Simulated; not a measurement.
# Simulated STM of Pt(110)-(1x3)-Fe surface alloy, part 2 of 3

What would an STM show on Pt(110)-(1x3)-Fe surface alloy at several biases?

Plane-wave DFT, PBE, built-in PAW (the session's first sound run).

So far, work function, upper face (eV): step 2 (relaxing the slab) 4.83.

## 3. Images and spectra

This step: plane-wave DFT, PBE, built-in PAW; Tersoff-Hamann images.

In the Tersoff-Hamann model the current follows the density of the states between the Fermi level and the bias, at the tip's place. That density is a faint tail, so the mesh is dense, empty bands are added and converged tightly, and narrow windows give the spectrum.

Input file input.yaml:

```yaml
crystal:
  lattice:
    - [11.76, 0.0, 0.0]
    - [0.0, 2.7718585823, 0.0]
    - [0.0, 0.0, 22.8437171645]
  atoms:
    - { symbol: Pt, position: [1.7e-09, 0.0, 0.3720935581] }
    - { symbol: Pt, position: [0.3333333317, 0.0, 0.3720935581] }
    - { symbol: Pt, position: [0.6666666667, 0.0, 0.3720935581] }
    - { symbol: Pt, position: [0.1666666667, 0.5, 0.4327636006] }
    - { symbol: Pt, position: [0.5000000017, 0.5, 0.4327636006] }
    - { symbol: Pt, position: [0.8333333317, 0.5, 0.4327636006] }
    - { symbol: Pt, position: [-0.0006780881, 0.0, 0.4944682341] }
    - { symbol: Pt, position: [0.3340114215, 0.0, 0.4944682341] }
    - { symbol: Pt, position: [0.6666666667, 0.0, 0.4967237612] }
    - { symbol: Pt, position: [0.1666666667, 0.5, 0.5618580704] }
    - { symbol: Pt, position: [0.5084208778, 0.5, 0.5656591971] }
    - { symbol: Pt, position: [0.8249124555, 0.5, 0.5656591971] }
    - { symbol: Pt, position: [-0.0031493488, 0.0, 0.6133798732] }
    - { symbol: Pt, position: [0.3364826821, 0.0, 0.6133798732] }
    - { symbol: Fe, position: [0.6666666667, 0.0, 0.6097941974], spin: 3.0 }
magnetization:
  spin_polarized: true
kpoints:
  mp_grid: { grid: [6, 22, 1] }
hamiltonian:
  xc: pbe
scf:
  occupations: { method: fermi_dirac, width: 0.05 }
  convergence: { dr2_threshold: 1.0e-09 }
  n_extra_bands: 30
efield:
  axis: 3
  dipole_correction: true
  ramp_position: 0.97
  ramp_width: 0.06
output:
  band_densities:
    - { e_range: [-0.1, 0] }
    - { e_range: [-0.5, 0] }
    - { e_range: [-1.0, 0] }
    - { e_range: [0, 0.1] }
    - { e_range: [0, 0.5] }
    - { e_range: [0, 1.0] }
    - { e_range: [-2.0, -1.8] }
    - { e_range: [-1.8, -1.6] }
    - { e_range: [-1.6, -1.4] }
    - { e_range: [-1.4, -1.2] }
    - { e_range: [-1.2, -1.0] }
    - { e_range: [-1.0, -0.8] }
    - { e_range: [-0.8, -0.6] }
    - { e_range: [-0.6, -0.4] }
    - { e_range: [-0.4, -0.2] }
    - { e_range: [-0.2, 0.0] }
    - { e_range: [0.0, 0.2] }
    - { e_range: [0.2, 0.4] }
    - { e_range: [0.4, 0.6] }
    - { e_range: [0.6, 0.8] }
    - { e_range: [0.8, 1.0] }
    - { e_range: [1.0, 1.2] }
    - { e_range: [1.2, 1.4] }
    - { e_range: [1.4, 1.6] }
    - { e_range: [1.6, 1.8] }
    - { e_range: [1.8, 2.0] }
  band_residual_tolerance: 0.0001
  dos: { projected: true, e_range: [-5, 4] }
  write_potential: true
  write_density: true
  volumetric_format: npy
```

The run is started by

```
$ dft run input.yaml --threads 4 --pin off --max-ram 12288MiB --backend cpu --events-out ev --progress --plain --runs-dir out
```

Numbers of over 12 decimals in the logs are rounded to 6 here.

What it wrote:

```text
[...]
Crystal: 15 atoms, lattice volume = 744.638 Å³
Basis set: ecut = 420 eV, 14599 PW (Γ)
Bands: 164, of which v1, the nominal top of the filled ones, is band 134 counted from 1 (133 counted from 0)
Symmetry: 4 space group operations
k-points: 48 of 132
[...]
Starting moments: Σ|m| = 3 μB on 1 of 15 sites
[...]
SCF iter   1: F=—  HF=-179799.912134 eV  |F-HF|=—  |Δ(HF+E_count)|=         —  Δρ=2.70e-2 (↑2.64e-2 ↓2.70e-2)  dr2=2.46e1  dr2_m=3.09e-1  M=3.599 μB ∫|m|=3.842 μB  β_m=1.00  ethr=3.10e-3  p=0.000 e·Å  D=1.70e-6 V/Å  ΔV_dip=-0.00 eV  dr2_dipole=2.25e-4  V_vac-E_F(+/−)=4.78/4.78 eV  ⟨swp⟩=8.1  Hψ=66251  notcnv=0  defer=488
[...]
SCF iter  25: F=-179795.679163 eV  HF=-179795.679163 eV  |F-HF|=1.08e-9  |Δ(HF+E_count)|=  1.16e-10  Δρ=1.82e-7 (↑5.76e-8 ↓1.82e-7)  dr2=8.60e-10  dr2_m=4.19e-11  M=4.887 μB ∫|m|=5.164 μB  ethr=1.00e-12  p=0.089 e·Å  D=2.17e-2 V/Å  ΔV_dip=-0.50 eV  dr2_dipole=5.78e-11  V_vac-E_F(+/−)=4.81/5.31 eV  ⟨swp⟩=20.0  Hψ=62117  notcnv=0
SCF 1 converged in 25 iterations: F = -179795.679163 eV  dr2 = 8.60e-10
[...]
solved again in the potential of the output density, not every published eigenvalue holds within its bar: in spin ↑, 193 eigenvalues moved, the lowest at band 14; the one that moved furthest (k=47, band 14), published at -85.987 eV, moved by -0.00024 eV, against a bar of 0.00012 eV; in spin ↓, 278 eigenvalues moved, the lowest at band 14; the one that moved furthest (k=11, band 14), published at -82.325 eV, moved by  [...]
[...]
NSCF: frozen V_eff on 6 k-points
efield: sawtooth ramp at fractional position 0.9700 (kept from the solve that this one continues, or follows in the run), width 0.0600; the density the first Hamiltonian is built on has a dipole p = 0.089 e·Å; the dipole correction subtracts the counter field D = 2.17e-2 V/Å, which shifts the + side's vacuum level by -0.50 eV against the − side's; the planar-averaged density in the ramp window peaks in size at 4.0e-6 e/Å³
SCF converged after 25 iterations
Magnetization: 4.8871 μB (136.4436 up, 131.5564 down)
Absolute magnetization: 5.1657 μB (∫|ρ↑−ρ↓|, with the PAW one-centre terms)
[...]
Per-site moments (μB) at R_I (Å): [(0.057168, 1.143392), (0.057168, 1.143392), (0.055205, 1.143392), (-0.026440, 1.143392), (0.060392, 1.143392), (0.060392, 1.143392), (0.067497, 1.120572), (0.067497, 1.120572), (0.209081, 1.065466), (0.042232, 1.114068), (0.264305, 1.043592), (0.264305, 1.043592), (0.129997, 1.106670), (0.129997, 1.106670), (3.201168, 1.043592)]
Free energy (F): -179795.679163 eV
[...]
Internal energy: -179795.446386 eV  (E = F + TS)
E sigma→0 (E₀):  -179795.562774 eV
Entropy (-TS):   -0.232777 eV (-15.518 meV/atom)
Fermi energy:    3.345786 eV
Dipole field:    D = 0.021711 V/Å  (p = 0.089345 e·Å, saw-weighted, corrected)
Work function:   Φ+ = 4.8139 eV   Φ− = 5.3099 eV
[...]
--- Band table (eV; the first three rows and the last of 96) ---
  k-point 0 ↑: bands = [... 130 lower, 2.7831, 2.8538, 2.9661, 3.0775, 3.1637, 3.2058, 3.2454, 3.2784, ... 26 higher]
  k-point 1 ↑: bands = [... 130 lower, 2.7069, 2.8802, 2.8874, 2.9891, 3.1104, 3.1666, 3.1747, 3.2496, ... 26 higher]
  k-point 2 ↑: bands = [... 130 lower, 2.6805, 2.7996, 2.8250, 2.8743, 3.0559, 3.1235, 3.1523, 3.1840, ... 26 higher]
  k-point 47 ↓: bands = [... 130 lower, 3.7066, 3.9624, 4.0453, 4.0849, 4.3667, 4.6102, 4.9811, 5.4050, ... 26 higher]
--- Band densities, each state counted as filled ---
  window                                       electrons  max residual (eV)  cut levels
  e_range: [-0.1, 0]                 1.325758 + 1.477273             2.1e-6           0
  e_range: [-0.5, 0]                 6.439394 + 6.439394             2.4e-6           0
  e_range: [-1, 0]                 13.007576 + 12.030303             2.4e-6           0
  e_range: [0, 0.1]                  1.545455 + 1.484848             7.5e-6           0
  e_range: [0, 0.5]                  4.090909 + 5.174242             9.7e-6           0
  e_range: [0, 1]                    5.219697 + 9.045455             4.8e-5           0
  e_range: [-2, -1.8]                2.401515 + 2.553030             1.9e-6           0
  e_range: [-1.8, -1.6]              2.818182 + 2.280303             1.4e-6           0
  e_range: [-1.6, -1.4]              2.825758 + 2.643939             1.8e-6           0
  e_range: [-1.4, -1.2]              2.318182 + 2.348485             1.7e-6           0
  e_range: [-1.2, -1]                2.280303 + 2.530303             1.7e-6           0
  e_range: [-1, -0.8]                2.068182 + 1.825758             1.9e-6           0
  e_range: [-0.8, -0.6]              2.803030 + 2.590909             1.6e-6           0
  e_range: [-0.6, -0.4]              2.848485 + 2.386364             1.7e-6           0
  e_range: [-0.4, -0.2]              2.492424 + 2.484848             2.1e-6           0
  e_range: [-0.2, 0]                 2.795455 + 2.742424             2.4e-6           0
  e_range: [0, 0.2]                  2.757576 + 3.242424             7.9e-6           0
  e_range: [0.2, 0.4]                1.037879 + 1.348485             9.7e-6           0
  e_range: [0.4, 0.6]                0.553030 + 1.424242             4.0e-5           0
  e_range: [0.6, 0.8]                0.386364 + 1.787879             4.8e-5           0
  e_range: [0.8, 1]                  0.484848 + 1.242424             4.0e-5           0
  e_range: [1, 1.2]                  0.371212 + 0.750000             5.0e-5           0
  e_range: [1.2, 1.4]                0.545455 + 0.613636             4.4e-5           0
  e_range: [1.4, 1.6]                0.469697 + 0.613636             3.5e-5           0
  e_range: [1.6, 1.8]                0.583333 + 0.515152             4.5e-5           0
  e_range: [1.8, 2]                  0.560606 + 0.507576             3.6e-5           0
```

The job ended after 23 min (4 threads of Arm Neoverse V1, shared host; peak memory 11 GiB; 90 min of CPU time).

In the SCF lines HF is the Harris–Foulkes energy and dr2 the Hartree energy of the density residual, in eV; the loop may stop once dr2 is under the threshold and the program's other checks hold. Hψ counts applications of the Hamiltonian.

Numbers from this step:

```
energy at zero smearing        : -179795.5628 eV
total moment                   : 4.887 μB
work function, upper face      : 4.814 eV
work function, lower face      : 5.310 eV
dipole along the normal        : 0.08935 e·Å
decay constant at -0.1 V       : 1.153 Å⁻¹
decay constant at -0.5 V       : 1.172 Å⁻¹
decay constant at -1 V         : 1.202 Å⁻¹
decay constant at +0.1 V       : 1.148 Å⁻¹
decay constant at +0.5 V       : 1.151 Å⁻¹
decay constant at +1 V         : 1.130 Å⁻¹
step between the vacuum levels : -0.4960 eV
```

Tip height over the top atom over a1 and a2. Constant current at the density 2.295e-06 e/Å^3, sample bias +0.1 V.

Ten even steps from '0' (4.15 Å) to '9' (4.68 Å):
```
998766789998752100000136799
998766789998752100000136799
998766789998752100000135799
998766789998742100000135799
998766789998642100000135799
998766789998642100000135799
998766789998642100000135789
998766789998642100001135789
998766789998642100001135789
998766789998642100001135789
998766789998642100001135789
998766789998642100001135789
998766789998642100000135789
998766789998642100000135799
998766789998642100000135799
998766789998742100000135799
998766789998752100000135799
998766789998752100000136799
998766789998752100000136799
998766789998752100000136799
```
Columns: a1 from 0 to 0.975; rows upwards: a2 from 0 to 0.95.

Tip height over the top atom over a1 and a2. Constant current at the density 3.808e-04 e/Å^3, sample bias +1 V.

Ten even steps from '_' (2.65 Å) to '@' (3.21 Å):
```
%%%%**--..::==**%%%%%%**==--==**%%@@@@@@##++--==++##%%
%%##**--....==**%%%%%%**==--==**%%@@@@@@##++----++##%%
%%##**--....--**##%%##**==--==**%%@@@@@@##++----++##%%
%%##++--....--++##%%##**==--==**%%@@@@@@##++----++##%%
####++--....--++######++==--==**%%@@@@@@##++----==**##
##**++::____--++**####++--::--**%%@@@@%%##++----==**##
##**==::____::++**##**++--::--**%%@@@@%%##==--::==**##
****==::____::==******++--::--++%%@@@@%%##==::::==++**
****==::____::==******==--::--++##@@@@%%##==::::--++**
**++==..____::==******==--::--++##@@@@%%##==::::--++**
****==::____::==******==--::--++##@@@@%%##==::::--++**
****==::____::==******++--::--++%%@@@@%%##==::::==++**
##**==::____::++**##**++--::--**%%@@@@%%##==--::==**##
##**++::____--++**####++--::--**%%@@@@%%##++----==**##
####++--....--++######++==--==**%%@@@@@@##++----==**##
%%##++--....--++##%%##**==--==**%%@@@@@@##++----++##%%
%%##**--....--**##%%##**==--==**%%@@@@@@##++----++##%%
%%##**--....==**%%%%%%**==--==**%%@@@@@@##++----++##%%
%%%%**--..::==**%%%%%%**==--==**%%@@@@@@##++--==++##%%
%%%%**--..::==**%%%%%%**++--==**%%@@@@@@##++--==++##%%
```
Columns: a1 from 0 to 0.975; rows upwards: a2 from 0 to 0.95.

Tip height over the top atom over a1 and a2. Constant current at the density 6.206e-05 e/Å^3, sample bias -0.1 V.

Ten even steps from '_' (2.50 Å) to '@' (3.31 Å):
```
@@@@##++----++%%@@@@@@%%**--..____......____::++##@@@@
@@@@##++----++%%@@@@@@%%**--..____......____::==##@@@@
@@@@##++----++##@@@@@@%%**--______......____::==##%%@@
@@@@##++----++##@@@@@@%%**--______......____..==##%%@@
@@%%##++::--++##@@@@@@%%**--______......____..==##%%@@
@@%%##==::::++##%%@@@@##++--______..::..____..==**%%@@
@@%%##==::::++##%%@@%%##++--____....::..____..==**%%@@
@@%%**==::::==##%%@@%%##++--____....::..____..==**%%@@
%%%%**==::::==##%%%%%%##++::____....::..____..==**%%%%
%%%%**==::::==##%%%%%%##++::____..::::..____..==**%%%%
%%%%**==::::==##%%%%%%##++::____....::..____..==**%%%%
@@%%**==::::==##%%@@%%##++--____....::..____..==**%%@@
@@%%##==::::++##%%@@%%##++--____....::..____..==**%%@@
@@%%##==::::++##%%@@@@##++--______..::..____..==**%%@@
@@%%##++::--++##@@@@@@%%**--______......____..==##%%@@
@@@@##++----++##@@@@@@%%**--______......____..==##%%@@
@@@@##++----++##@@@@@@%%**--______......____::==##%%@@
@@@@##++----++%%@@@@@@%%**--..____......____::==##@@@@
@@@@##++----++%%@@@@@@%%**--..____......____::++##@@@@
@@@@##++----++%%@@@@@@%%**--..____......____::++##@@@@
```
Columns: a1 from 0 to 0.975; rows upwards: a2 from 0 to 0.95.

Tip height over the top atom over a1 and a2. Constant current at the density 6.225e-06 e/Å^3, sample bias -1 V.

Ten even steps from '_' (4.35 Å) to '@' (4.65 Å):
```
@@%%**--....--**%%@@@@%%**--..______________::++##@@@@
@@%%**--....--**%%@@@@%%**--..______________::++##@@@@
@@%%**--....--**%%@@@@%%**--..______________::++##@@@@
@@%%**--....--**%%@@@@%%**--..______________::==##@@@@
@@%%++--....--**%%@@@@%%**--..______________::==##@@@@
@@%%++--__..--**%%@@@@%%**--..______________::==##@@@@
@@%%++::____--**%%@@@@%%**--..______________::==##%%@@
@@%%++::____--**%%@@@@%%**--..______________::==##%%@@
@@%%++::____--++%%@@@@%%**--..______________::==##%%@@
@@##++::____--++%%@@@@%%**--..______________::==##%%@@
@@%%++::____--++%%@@@@%%**--..______________::==##%%@@
@@%%++::____--**%%@@@@%%**--..______________::==##%%@@
@@%%++::____--**%%@@@@%%**--..______________::==##%%@@
@@%%++--__..--**%%@@@@%%**--..______________::==##@@@@
@@%%++--....--**%%@@@@%%**--..______________::==##@@@@
@@%%**--....--**%%@@@@%%**--..______________::==##@@@@
@@%%**--....--**%%@@@@%%**--..______________::++##@@@@
@@%%**--....--**%%@@@@%%**--..______________::++##@@@@
@@%%**--....--**%%@@@@%%**--..______________::++##@@@@
@@%%**--....--**%%@@@@%%**--..______________::++##@@@@
```
Columns: a1 from 0 to 0.975; rows upwards: a2 from 0 to 0.95.

Density over a1 and a2. Constant height 4.5 Å over the top atom, sample bias -0.5 V.

Ten even steps from '0' (3.35 × 1e-6 e/Å³) to '9' (7.08 × 1e-6 e/Å³):
```
975200258997521000000013689
975200258997521000000013689
974200258997521000000013689
974200257997521000000013689
974200257997521000000013689
974200257997521000000013689
974200247997520000000013689
874100247987420000000013689
874100247887420000000013689
874100247887420000000013689
874100247887420000000013689
874100247987420000000013689
974200247997520000000013689
974200257997521000000013689
974200257997521000000013689
974200257997521000000013689
974200258997521000000013689
975200258997521000000013689
975200258997521000000013689
975200258998521000000013689
```
Columns: a1 from 0 to 0.975; rows upwards: a2 from 0 to 0.95.

Table of local density of states 4 A over the top atom by energy, zero at the Fermi level; values in e/(Å³ eV):

| energy (eV) | mean over the cell | over Fe (atom 15) | over Pt (atom 13) |
| --- | --- | --- | --- |
| -1.90 | 7.7e-6 | 8.3e-6 | 9.6e-6 |
| -1.70 | 9.5e-6 | 1.1e-5 | 1.2e-5 |
| -1.50 | 8.4e-6 | 6.2e-6 | 1.2e-5 |
| -1.30 | 8.1e-6 | 1.1e-5 | 9.1e-6 |
| -1.10 | 9.3e-6 | 8.1e-6 | 1.4e-5 |
| -0.90 | 8.3e-6 | 7.2e-6 | 1.3e-5 |
| -0.70 | 1.1e-5 | 9.5e-6 | 1.4e-5 |
| -0.50 | 1.3e-5 | 1.0e-5 | 1.7e-5 |
| -0.30 | 1.8e-5 | 2.2e-5 | 2.4e-5 |
| -0.10 | 5.4e-5 | 2.8e-5 | 9.2e-5 |
| -0.05 | 6.4e-5 | 2.7e-5 | 1.1e-4 |
| 0.05 | 7.3e-5 | 3.3e-5 | 1.2e-4 |
| 0.10 | 6.3e-5 | 3.3e-5 | 1.0e-4 |
| 0.30 | 2.5e-5 | 1.5e-5 | 3.9e-5 |
| 0.50 | 5.7e-5 | 1.3e-4 | 3.9e-5 |
| 0.70 | 3.3e-5 | 7.9e-5 | 2.1e-5 |
| 0.90 | 2.7e-5 | 4.1e-5 | 2.8e-5 |
| 1.10 | 1.8e-5 | 2.7e-5 | 2.0e-5 |
| 1.30 | 2.3e-5 | 3.4e-5 | 2.5e-5 |
| 1.50 | 6.9e-5 | 1.3e-4 | 5.5e-5 |
| 1.70 | 1.5e-4 | 2.3e-4 | 1.3e-4 |
| 1.90 | 1.7e-4 | 2.3e-4 | 1.8e-4 |

Table of spin polarisation of the vacuum states at 4 A by energy, zero at the Fermi level:

| energy (eV) | mean over the cell | over Fe (atom 15) | over Pt (atom 13) |
| --- | --- | --- | --- |
| -1.90 | 0.131 | 0.723 | -0.0901 |
| -1.70 | 0.379 | 0.789 | 0.199 |
| -1.50 | -0.0513 | 0.461 | -0.152 |
| -1.30 | 0.180 | 0.537 | 0.106 |
| -1.10 | -0.0409 | 0.173 | -0.0383 |
| -0.90 | 0.161 | 0.386 | 0.163 |
| -0.70 | 0.327 | 0.662 | 0.255 |
| -0.50 | 0.204 | 0.576 | 0.132 |
| -0.30 | 0.481 | 0.656 | 0.419 |
| -0.10 | 0.229 | 0.307 | 0.207 |
| -0.05 | -0.0255 | 0.229 | -0.0691 |
| 0.05 | -0.0685 | 0.171 | -0.103 |
| 0.10 | -0.155 | 0.270 | -0.219 |
| 0.30 | 0.0722 | 0.687 | -0.0810 |
| 0.50 | -0.590 | -0.787 | -0.254 |
| 0.70 | -0.622 | -0.776 | -0.343 |
| 0.90 | 0.0369 | 0.00660 | 0.102 |
| 1.10 | -0.325 | -0.307 | -0.372 |
| 1.30 | 0.259 | 0.358 | 0.184 |
| 1.50 | 0.504 | 0.647 | 0.321 |
| 1.70 | 0.0834 | 0.304 | -0.0743 |
| 1.90 | 0.122 | 0.301 | 0.0617 |

States from -0.5 to 0 eV. The planar mean of the window's density by height over the top atom:

| height over the top atom (Å) | planar mean of the window's density (e/Å³) |
| --- | --- |
| 1.50 | 0.00479 |
| 1.75 | 0.00275 |
| 2.00 | 0.00155 |
| 2.25 | 8.8e-4 |
| 2.50 | 5.0e-4 |
| 2.75 | 2.8e-4 |
| 3.00 | 1.6e-4 |
| 3.25 | 8.9e-5 |
| 3.50 | 5.0e-5 |
| 3.75 | 2.8e-5 |
| 4.00 | 1.6e-5 |
| 4.25 | 8.7e-6 |
| 4.50 | 4.8e-6 |
| 4.75 | 2.7e-6 |
| 5.00 | 1.5e-6 |
| 5.25 | 8.1e-7 |
| 5.50 | 4.5e-7 |
| 5.75 | 2.5e-7 |
| 6.00 | 1.4e-7 |
| 6.25 | 7.6e-8 |
| 6.50 | 4.2e-8 |
| 6.75 | 2.3e-8 |
| 7.00 | 1.3e-8 |

Projected DOS per atom over height of the atomic layer and energy from the Fermi level. Layers: Pt3 Pt3 Pt3 Pt3 FePt2 from below.

Ten even steps from '_' (0.14 states/eV) to '@' (2.46 states/eV), each cell a mean:
```
__________
__________
__________
__________
__________
__________
________..
______..++
........==
%%****==##
@@**++==**
@@++==++##
%%++++++++
%%++******
@@==**==##
**====++**
%%**++**##
##**##**##
++**++****
++##==##++
==##++**++
::++==++--
```
Columns: height of the atomic layer (Å) from 8.5 to 14.0 (not evenly spaced); rows upwards: energy from the Fermi level (eV) from -4.97 to 3.92.

(Part 2 of 3 ends here.)

[Logs are printed without paths, hosts, clocks, repeated set-up lines and the standing remarks that a program may print on its own settings, such as how far it seeks lower states.]

[Hosts, paths, dates, database ids (printed as entryN), source tags and the programs' standing remarks are cut or masked in the printed files.]
